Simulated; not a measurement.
Records of electronic-structure calculations.

```
Work function of Fe(100): what the settings cost and change
1.0
     2.87000    0.00000    0.00000
     0.00000    2.87000    0.00000
     0.00000    0.00000   26.61000
Fe
7
Direct
  0.00000 0.00000 0.33822
  0.50000 0.50000 0.39215
  0.00000 0.00000 0.44607
  0.50000 0.50000 0.50000
  0.00000 0.00000 0.55393
  0.50000 0.50000 0.60785
  0.00000 0.00000 0.66178
# method: plane-wave DFT, PBE, built-in PAW
# program: unnamed code
# settings of one run: metal Fe, face 100, setting cutoff 200 eV, starting moments 2.5 2.5 2.5 2.5 2.5 2.5 2.5 μB
# cost: 13 runs, 18 min in all on 4 threads of AMD EPYC 7R43, shared host (the runs of this entry)
# notes: In doubt: warnings of the run leave room for a lower electronic state (in some of the runs), so energies may not be the lowest and differences between runs may mislead. The program’s warnings: cutoff below recommended, vacuum density over bound and xc potential rough in thin density. Against the finest mesh, 21 points along a, the coarser ones are off by +0.02 (2), +0.00 (5) and +0.01 (9) eV. The program marks the value as in doubt in “cutoff 200 eV”. The ladder’s slabs use the tabulated experimental lattice constant (two decimals; a low-temperature value for the alkali metals). This open face is not relaxed here, and relaxation moves such faces by up to a few tenths of an eV. The program flags that a lower electronic or magnetic state may exist in some of these runs, so differences between them are in doubt.
# work function, cutoff 200 eV: 4.824 eV
# work function, cutoff 420 eV: 3.857 eV
# work function, cutoff 600 eV: 3.857 eV
# work function, cold smearing 0.1 eV: 3.820 eV
```

[Logs are printed without paths, hosts, clocks, repeated set-up lines and the standing remarks that a program may print on its own settings, such as how far it seeks lower states.]

[Hosts, paths, dates, database ids (printed as entryN), source tags and the programs' standing remarks are cut or masked in the printed files.]

[Maps of the electrostatic potential energy from the program leave out the sawtooth potential of an applied field or a dipole correction, so their vacuum need not be flat; planar profiles and work functions include it.]
